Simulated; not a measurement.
# SnSe2/SnSe2/SnSe2 (1T multilayer): band gap by G0W0 on PBE, part 2 of 2

Aim: the quasiparticle gap of SnSe2/SnSe2/SnSe2 (1T multilayer), starting from PBE.

PBE, then G0W0 on it, plane waves, PAW. Known limits of the many-body steps: not at the basis limit; coarse mesh for a sheet; no spin-orbit coupling.

So far. Step 3 (Bands along the symmetry lines): The gap is indirect, with the least direct gap 0.28 eV higher.

## (4) The quasiparticle correction

G0W0 replaces the xc potential by the self-energy, built once from these orbitals. Only a window of levels is corrected, while the sums run over the empty bands that the input names. This step takes PAW set soft_1 files.

This step: G0W0 on PBE, plane waves, PAW; PAW set soft_1.

File input.yaml:

```yaml
crystal:
  lattice:
    - [3.839242857, 0.0, 0.0]
    - [-1.9196214285, 3.3248818455, 0.0]
    - [0.0, 0.0, 53.5]
  atoms:
    - { symbol: Sn, position: [0.0, 0.0, 0.3879636365] }
    - { symbol: Se, position: [0.3333333333, 0.6666666667, 0.4177533485] }
    - { symbol: Se, position: [0.6666666667, 0.3333333333, 0.3581780851] }
    - { symbol: Sn, position: [0.0, 0.0, 0.5] }
    - { symbol: Se, position: [0.3333333333, 0.6666666667, 0.5297559054] }
    - { symbol: Se, position: [0.6666666667, 0.3333333333, 0.4702440946] }
    - { symbol: Sn, position: [0.0, 0.0, 0.6120363635] }
    - { symbol: Se, position: [0.3333333333, 0.6666666667, 0.6418219149] }
    - { symbol: Se, position: [0.6666666667, 0.3333333333, 0.5822466515] }
  periodic: [true, true, false]
kpoints:
  mp_grid: { grid: [6, 6, 1] }
hamiltonian:
  xc: pbe
  pseudopotentials: { kind: paw, paw: { folder: soft_1 } }
scf:
  occupations: { method: fixed }
  convergence: { dr2_threshold: 1.0e-10 }
gw:
  n_empty_bands: 908
  ecut_chi: 70.0
  qp_bands: [v3, c3]
  qp_kpoints: band_edges
  screening: { model: contour_deformation }
```

On the command line:

```
dft run input.yaml --threads 3 --pin off --max-ram 92160MiB --backend cuda --events-out ev --progress --plain --runs-dir out --devices 1 --max-vram 13GiB
```

Numbers of over 12 decimals in the logs are rounded to 6 here.

The program printed:

```text
GPUs: using 1 of 1 available (devices: 1).
[...]
GPU FFT provider: cuFFT
GPU libraries: cuBLAS 13.8.2, cuFFT 12.4.0, cuSOLVER 12.3.4
Crystal: 9 atoms, lattice volume = 682.929 Å³
Basis set: ecut = 420 eV, 13307 PW (Γ)
Bands: 83, of which v1, the nominal top of the filled ones, is band 69 counted from 1 (68 counted from 0)
Symmetry: 12 space group operations
[...]
k-points: 7 of 36
[...]
GPU buffer pool allocated for 262440 grid points (all kernels)
[...]
SCF iter  13: F=-50890.301561 eV  HF=-50890.301561 eV  |F-HF|=1.27e-9  |Δ(HF+E_count)|=  7.35e-10  Δρ=5.53e-8  dr2=7.03e-11  ethr=1.00e-12  ⟨swp⟩=22.6  Hψ=3842  notcnv=0
SCF 1 converged in 13 iterations: F = -50890.301561 eV  dr2 = 7.03e-11
[...]
the band table was solved once the SCF had ended and its energy, with any forces and stress, was formed, with the checks that follow a solve (2947 applications of the Hamiltonian). They found nothing against the state; the energy, forces and stress were not computed again (output.eigenvalues in the input reference)
[...]
G₀W₀ screening: q 1/7
[... further progress lines ...]
SCF converged after 13 iterations
Free energy (F): -50890.301561 eV
[...]
Internal energy: -50890.301561 eV  (E = F + TS)
E sigma→0 (E₀):  -50890.301561 eV
Fermi energy:    -5.927886 eV
[...]
--- Band table (eV; the first three rows and the last of 7) ---
  k-point 0: bands = [... 65 lower, -6.1021, -6.1021, -6.0415, -6.0415, -4.8005, -4.1707, -3.5981, -2.9386, ... 10 higher]
  k-point 1: bands = [... 65 lower, -6.2105, -6.0395, -6.0069, -5.9279, -4.0158, -3.7966, -3.5913, -2.2521, ... 10 higher]
  k-point 2: bands = [... 65 lower, -6.4762, -6.3350, -6.2463, -6.0733, -4.9679, -4.6278, -4.4039, -1.9794, ... 10 higher]
  k-point 6: bands = [... 65 lower, -6.8673, -6.8673, -6.3428, -6.3428, -4.7622, -4.2438, -3.7310, -1.3037, ... 10 higher]
  ° read free of the cell's end (the report's vacuum.weakly_bound_levels)
--- G₀W₀: contour deformation, 7 samples at zero and on the imaginary axis and 1 off it, 36 q-points, 908 empty bands' worth ---
  eigenvalues of the whole cell's RPA ε∞ on this k-mesh (on a slab, of 1 + 4πα/V) = 1.3007, 5.3938, 5.3938; static W/v taken at q = 0 is 0.314710
  gw.qp_kpoints: band_edges: 7 of 7 stored k-points solved, in 1 pass; an edge of the gap read off the rows below is read off those points alone
    ik  band        ε_KS         Σx   Σc(E_QP)       V_xc       Z   E_QP_lin       E_QP  E_QP is
     0    67     -6.1021   -17.4610     1.6968   -15.4733  0.7105    -6.3965    -6.3930  root
     0    68     -6.0415   -17.4979     1.6615   -15.5573  0.7157    -6.3236    -6.3206  root
     0    69     -6.0415   -17.4979     1.6615   -15.5573  0.7157    -6.3236    -6.3206  root
     0    70     -4.8005   -11.9667    -2.6871   -14.9854  0.7557    -4.4663    -4.4690  root
     0    71     -4.1707   -11.9532    -2.8460   -15.2040  0.7444    -3.7605    -3.7660  root
     0    72     -3.5981   -11.9099    -3.2170   -15.5587  0.7341    -3.1590    -3.1662  root
     1    67     -6.0395   -17.4498     1.7122   -15.4406  0.7119    -6.3400    -6.3365  root
     1    68     -6.0069   -17.2616     1.7494   -15.2231  0.7191    -6.2992    -6.2960  root
     1    69     -5.9279   -17.5281     1.6551   -15.5940  0.7180    -6.2097    -6.2069  root
     1    70     -4.0158   -11.6852    -3.0797   -15.1560  0.7331    -3.6195    -3.6246  root
     1    71     -3.7966   -11.9004    -3.1526   -15.4831  0.7233    -3.3603    -3.3666  root
     1    72     -3.5913   -12.0905    -3.2734   -15.8019  0.7206    -3.1466    -3.1533  root
     2    67     -6.3350   -16.9448     1.8244   -14.8067  0.7109    -6.6536    -6.6487  root
     2    68     -6.2463   -17.3386     1.8103   -15.2115  0.7065    -6.5678    -6.5631  root
     2    69     -6.0733   -17.4610     1.7226   -15.4447  0.7148    -6.3703    -6.3670  root
     2    70     -4.9679   -11.1988    -2.7611   -14.2626  0.7429    -4.6628    -4.6652  root
     2    71     -4.6278   -11.1098    -2.9445   -14.4051  0.7349    -4.2728    -4.2770  root
     2    72     -4.4039   -10.9038    -3.1176   -14.3557  0.7373    -4.0659    -4.0696  root
     3    67     -6.6162   -17.1892     1.9999   -14.8675  0.6951    -6.9425    -6.9381  root
     3    68     -6.3684   -17.3013     1.8657   -15.1116  0.7025    -6.6984    -6.6925  root
     3    69     -6.1759   -17.4300     1.7627   -15.3661  0.7124    -6.4811    -6.4772  root
     3    70     -5.2431   -11.2806    -2.6206   -14.1694  0.7424    -4.9733    -4.9750  root
     3    71     -5.1908   -10.9886    -2.7153   -13.9873  0.7422    -4.9055    -4.9075  root
     3    72     -4.8102   -11.4812    -2.7441   -14.5190  0.7398    -4.5139    -4.5165  root
     4    67     -6.6374   -16.8928     2.0405   -14.4940  0.6979    -7.0029    -6.9957  root
     4    68     -6.1651   -17.2489     1.8161   -15.1199  0.7123    -6.4821    -6.4779  root
     4    69     -6.0198   -17.3331     1.7615   -15.2750  0.7167    -6.3198    -6.3164  root
     4    70     -3.9324   -11.7814    -3.2000   -15.3742  0.7250    -3.5338    -3.5397  root
     4    71     -3.8741   -11.9081    -3.1815   -15.5169  0.7171    -3.4387    -3.4469  root
     4    72     -3.8637   -12.0328    -3.1413   -15.5990  0.7183    -3.4327    -3.4388  root
     5    67     -6.7256   -16.7193     1.9702   -14.4094  0.6921    -7.0716    -7.0653  root
     5    68     -6.3793   -17.0258     1.8417   -14.8729  0.7072    -6.6957    -6.6905  root
     5    69     -6.3270   -17.1821     1.8943   -14.9657  0.7093    -6.6544    -6.6492  root
     5    70     -4.4746   -11.6139    -2.8729   -14.8268  0.7328    -4.1309    -4.1346  root
     5    71     -4.3580   -11.5485    -2.9783   -14.9026  0.7272    -3.9768    -3.9822  root
     5    72     -4.1767   -11.7059    -3.0809   -15.1687  0.7245    -3.7894    -3.7948  root
     6    67     -6.8673   -16.8081     2.1320   -14.3162  0.6845    -7.2343    -7.2272  root
     6    68     -6.3428   -17.1605     1.8798   -14.9643  0.7085    -6.6644    -6.6593  root
     6    69     -6.3428   -17.1605     1.8798   -14.9643  0.7085    -6.6644    -6.6593  root
     6    70     -4.7622   -10.7920    -2.8885   -13.9917  0.7401    -4.4484    -4.4511  root
     6    71     -4.2438   -11.1230    -3.1335   -14.6466  0.7241    -3.8476    -3.8538  root
     6    72     -3.7310   -11.6700    -3.4457   -15.5443  0.7074    -3.2926    -3.3024  root
```

Run time: 63 s. Hardware: 1 × NVIDIA H100 80GB HBM3 (shared by 6 runs) with 3 threads of AMD EPYC 7R13 (Zen 3), shared host; peak memory 3.9 GiB.

Numbers from this step:

| Property | Result |
| --- | --- |
| bands summed | 977 |
| plane waves in the screening matrix | 955 |
| q-points in the mesh | 36 |
| G0W0 gap on the mesh | 1.232 eV |
| k of the valence top | 0, 0.1667, 0 |
| k of the conduction bottom | 0, -0.5, 0 |
| starting gap on the mesh | 0.6848 eV |
| Z at the valence top | 0.7180 |
| Z at the conduction bottom | 0.7424 |
| least direct G0W0 gap on the computed points | 1.502 eV |

The gap on the mesh goes from 0.68 eV to 1.23 eV, a correction of +0.55 eV. Between the two edge states, bare exchange in place of the xc potential would open the gap by 4.82 eV, and correlation takes back 4.28 eV. The start differs from the 0.64 eV found before because this mesh misses an edge.

Limits: finite bands, cutoff and mesh; coarse mesh for a sheet; no spin-orbit coupling. v1 is the top filled band, c1 the lowest empty one. Levels before and after the correction, in eV, zero at the valence-band top of each column:

```csv
,conduction bottom,valence top
Kohn-Sham,0.68,0.00
G0W0,1.23,0.00
```

```csv
,level,occupation,energy (eV)
Kohn-Sham,(0 0.167 0) v3,2,-0.112
Kohn-Sham,(0 0.167 0) v2,2,-0.079
Kohn-Sham,(0 0.167 0) v1,2,0.000
Kohn-Sham,(0 0.167 0) c1,0,1.912
Kohn-Sham,(0 0.167 0) c2,0,2.131
Kohn-Sham,(0 0.167 0) c3,0,2.337
Kohn-Sham,(0 -0.5 0) v3,2,-0.688
Kohn-Sham,(0 -0.5 0) v2,2,-0.441
Kohn-Sham,(0 -0.5 0) v1,2,-0.248
Kohn-Sham,(0 -0.5 0) c1,0,0.685
Kohn-Sham,(0 -0.5 0) c2,0,0.737
Kohn-Sham,(0 -0.5 0) c3,0,1.118
G0W0,(0 0.167 0) v3,2,-0.130
G0W0,(0 0.167 0) v2,2,-0.089
G0W0,(0 0.167 0) v1,2,0.000
G0W0,(0 0.167 0) c1,0,2.582
G0W0,(0 0.167 0) c2,0,2.840
G0W0,(0 0.167 0) c3,0,3.054
G0W0,(0 -0.5 0) v3,2,-0.731
G0W0,(0 -0.5 0) v2,2,-0.486
G0W0,(0 -0.5 0) v1,2,-0.270
G0W0,(0 -0.5 0) c1,0,1.232
G0W0,(0 -0.5 0) c2,0,1.299
G0W0,(0 -0.5 0) c3,0,1.690
```

How the two edges are built up, in eV (the quasiparticle level is the starting level plus Σx plus Σc less Vxc):

```csv
run,edge,start,Σx,Σc,Vxc,Z,QP
G0W0,valence top,-5.93,-17.53,1.66,-15.59,0.72,-6.21
G0W0,conduction bottom,-5.24,-11.28,-2.62,-14.17,0.74,-4.97
```

The mesh misses an edge: the PBE gap is 0.68 eV on it and 0.64 eV over path and its own mesh together. Taking the shift of +0.55 eV as rigid gives 1.19 eV for the zone.

## (5) Spin-orbit coupling

Spin-orbit coupling can split or shift the edges; a non-collinear run measures by how much.

This step: DFT, PBE with spin-orbit coupling, plane waves, PAW; PAW set soft_1.

input.yaml: that of step 4 with these lines changed.

```diff
@@ -18,13 +18,22 @@
   mp_grid: { grid: [6, 6, 1] }
+  band_path:
+    path:
+      - [0.0, 0.0, 0.0]
+      - [0.5, 0.0, 0.0]
+      - [0.3333333333, 0.3333333333, 0.0]
+      - [0.1, 0.1, 0.0]
+      - [0.45, 0.0, 0.0]
+    npoints: 1
 hamiltonian:
   xc: pbe
-  pseudopotentials: { kind: paw, paw: { folder: soft_1 } }
+  pseudopotentials: { kind: paw_fr, paw: { folder: soft_1 } }
 scf:
-  occupations: { method: fixed }
-  convergence: { dr2_threshold: 1.0e-10 }
-gw:
-  n_empty_bands: 908
-  ecut_chi: 70.0
-  qp_bands: [v3, c3]
-  qp_kpoints: band_edges
-  screening: { model: contour_deformation }
+  occupations: { method: fermi_dirac, width: 0.02 }
+  n_extra_bands: 14
+magnetization:
+  noncollinear: true
+  spin_orbit: true
+output:
+  eigenvalues: true
+  forces: true
+  stress: true
```

The program printed:

```text
[...]
GPUs: using 1 of 1 available (devices: 1).
[...]
non-collinear run that drives no moment, with spin-orbit: no starting moment large enough to seed its density (crystal.atoms[].spin), no starting occupations that ask for one, no magnetisation constraint and no magnetic field, so the semilocal B_xc is pinned to zero
GPU FFT provider: cuFFT
GPU libraries: cuBLAS 13.8.2, cuFFT 12.4.0, cuSOLVER 12.3.4
Crystal: 9 atoms, lattice volume = 682.929 Å³
Basis set: ecut = 420 eV, 13307 PW (Γ), exchange–correlation on 54×54×720 points (8 copies of the dense FFT grid, shifted against one another)
Bands: 152, of which v1, the nominal top of the filled ones, is band 138 counted from 1 (137 counted from 0)
Symmetry: 12 space group operations + 12 with time reversal
[...]
k-points: 7 of 36
Projection manifold: j_resolved (fully-relativistic pseudo-atomic orbitals)
[...]
GPU buffer pool allocated for 262440 grid points (all kernels)
[...]
SCF iter   1: F=—  HF=-50898.488142 eV  |F-HF|=—  |Δ(HF+E_count)|=         —  Δρ=1.71e-2  dr2=2.97e0  dr2_m=0.00e0 (ungated)  ethr=2.17e-3  |M|=0.00e0 ∫|m|=0.00e0 μB  |m|>n=0.0e0 m-floor=0.0e0 τ_xc=0.0e0  β_m=0.30  ⟨swp⟩=1.7  Hψ=3898  notcnv=0
[...]
spin=Noncollinear: Resta preconditioning applied to the charge; magnetization (m_x, m_y, m_z) channels mix plain (no charge-response kernel on spin).
[...]
site 6: m = (+0.0000, +0.0000, +0.0000) μB, |m| = 0.0000 μB  (R = 1.13 Å)
  site 7: m = (+0.0000, +0.0000, +0.0000) μB, |m| = 0.0000 μB  (R = 1.13 Å)
  site 8: m = (+0.0000, +0.0000, +0.0000) μB, |m| = 0.0000 μB  (R = 1.13 Å)
Free energy (F): -50897.720555 eV
[...]
Internal energy: -50897.720555 eV  (E = F + TS)
E sigma→0 (E₀):  -50897.720555 eV
Entropy (-TS):   -0.000000 eV (-0.000 meV/atom)
Fermi energy:    -5.531914 eV
[...]
--- Forces (eV/Å), atoms counted from 1 ---
  atom   1  Sn     0.00000000     0.00000000    -0.06724259
  atom   2  Se     0.00000000     0.00000000    -0.02168294
  atom   3  Se    -0.00000000    -0.00000000    -0.10180564
  atom   4  Sn     0.00000000     0.00000000     0.00000000
  atom   5  Se     0.00000000     0.00000000    -0.00350724
  atom   6  Se     0.00000000    -0.00000000     0.00350724
  atom   7  Sn     0.00000000    -0.00000000     0.06724259
  atom   8  Se     0.00000000     0.00000000     0.10180564
  atom   9  Se     0.00000000    -0.00000000     0.02168294
  max |Σ_I F_I| component: 1.39e-17 eV/Å
--- 2D stress c σ (N/m, compression-positive) ---
        3.930255       0.000000       0.000000
       -0.000000       3.930255       0.000000
        0.000000       0.000000       0.000000
  P = ½ c Tr σ = 3.9303 N/m
--- Band table (eV; the first three rows and the last of 7) ---
  k-point 0: bands = [... 134 lower, -5.9642, -5.9642, -5.9037, -5.9037, -4.7817, -4.7817, -4.1534, -4.1534, ... 10 higher]
  k-point 1: bands = [... 134 lower, -6.0098, -6.0098, -5.8512, -5.8512, -4.0120, -4.0120, -3.7909, -3.7909, ... 10 higher]
  k-point 2: bands = [... 134 lower, -6.2012, -6.2012, -6.0399, -6.0399, -4.9547, -4.9547, -4.6164, -4.6164, ... 10 higher]
  k-point 6: bands = [... 134 lower, -6.3851, -6.3851, -6.2977, -6.2977, -4.7553, -4.7553, -4.2377, -4.2377, ... 10 higher]
[key lines of the parts left out:]
SCF converged after 10 iterations
Magnetization: |M| = 0.0000 μB,  M = (+0.0000, +0.0000, +0.0000) μB
```

Elapsed: 22 s, on 1 × NVIDIA H100 80GB HBM3 (shared by 6 runs) with 3 threads; peak memory 1.5 GiB.

This step gave:

```yaml
gap: 0.6258 eV
valence_top_at: k = (0.000, 0.167, 0.000)
conduction_bottom_at: M
least_direct_gap: 0.9355 eV
cell_height: 53.50 Å
thickness_between_outer_atoms: 15.17 Å
ionisation_potential_top_face: 5.851 eV
electron_affinity_top_face: 5.225 eV
```

The gap stands −0.02 eV against PBE.

With spin-orbit coupling the PBE gap goes from 0.645 eV to 0.626 eV, a change of −0.019 eV, read at the same corners and edge points and on the mesh. Added to the G0W0 gap, 1.192 eV (1.232 eV on the mesh, less 0.040 eV for edges off it), it gives 1.173 eV.

## (6) Results

| Item | Value |
| --- | --- |
| PBE gap | 0.64 eV, indirect |
| G0W0 gap on the mesh | 1.23 eV, from k = (0.000, 0.167, 0.000) to k = (0.000, -0.500, 0.000) |
| G0W0 gap over the zone (rigid shift) | 1.19 eV |
| with the spin-orbit change | 1.17 eV |
| GW settings | 6×6×1 mesh, 908 empty bands, screening to 70 eV, PAW set soft_1 files |
| known limits | not at the basis limit; coarse mesh for a sheet |

**Reading.** The correction moves the gap on the mesh from 0.68 eV to 1.23 eV (+0.55 eV): the valence edge shifts by −0.28 eV and the conduction edge by +0.27 eV on the run's own scale; in a sheet such absolute shifts are far from their band limit. Z is 0.72 and 0.74 at the edges, as usual for well-defined quasiparticles. The GW step took 63 s, about 6.3 times the 10 s of the PBE step. The run is at finite bands, cutoff and mesh; with a second rung (432 bands and 38 eV gave 1.21 eV, 977 bands and 70 eV 1.23 eV), a line in one over the bands estimates the limit at 1.25 eV on this mesh. The mesh in the plane is coarse for a sheet; gap and any exciton binding can still move on denser ones.

[Paths, hosts, dates, memory and timing lines, banners, echoed tables and standing remarks are left out of the program output.]

[Logs are printed without paths, hosts, clocks, repeated set-up lines and the standing remarks that a program may print on its own settings, such as how far it seeks lower states.]

[Runs of the session that timed out or met a known fault of the program may be left out.]

[Cells called generated may have been cut or substituted from an entry of the Crystallography Open Database or the Materials Project.]

[Hosts, paths, dates, database ids (printed as entryN), source tags and the programs' standing remarks are cut or masked in the printed files.]
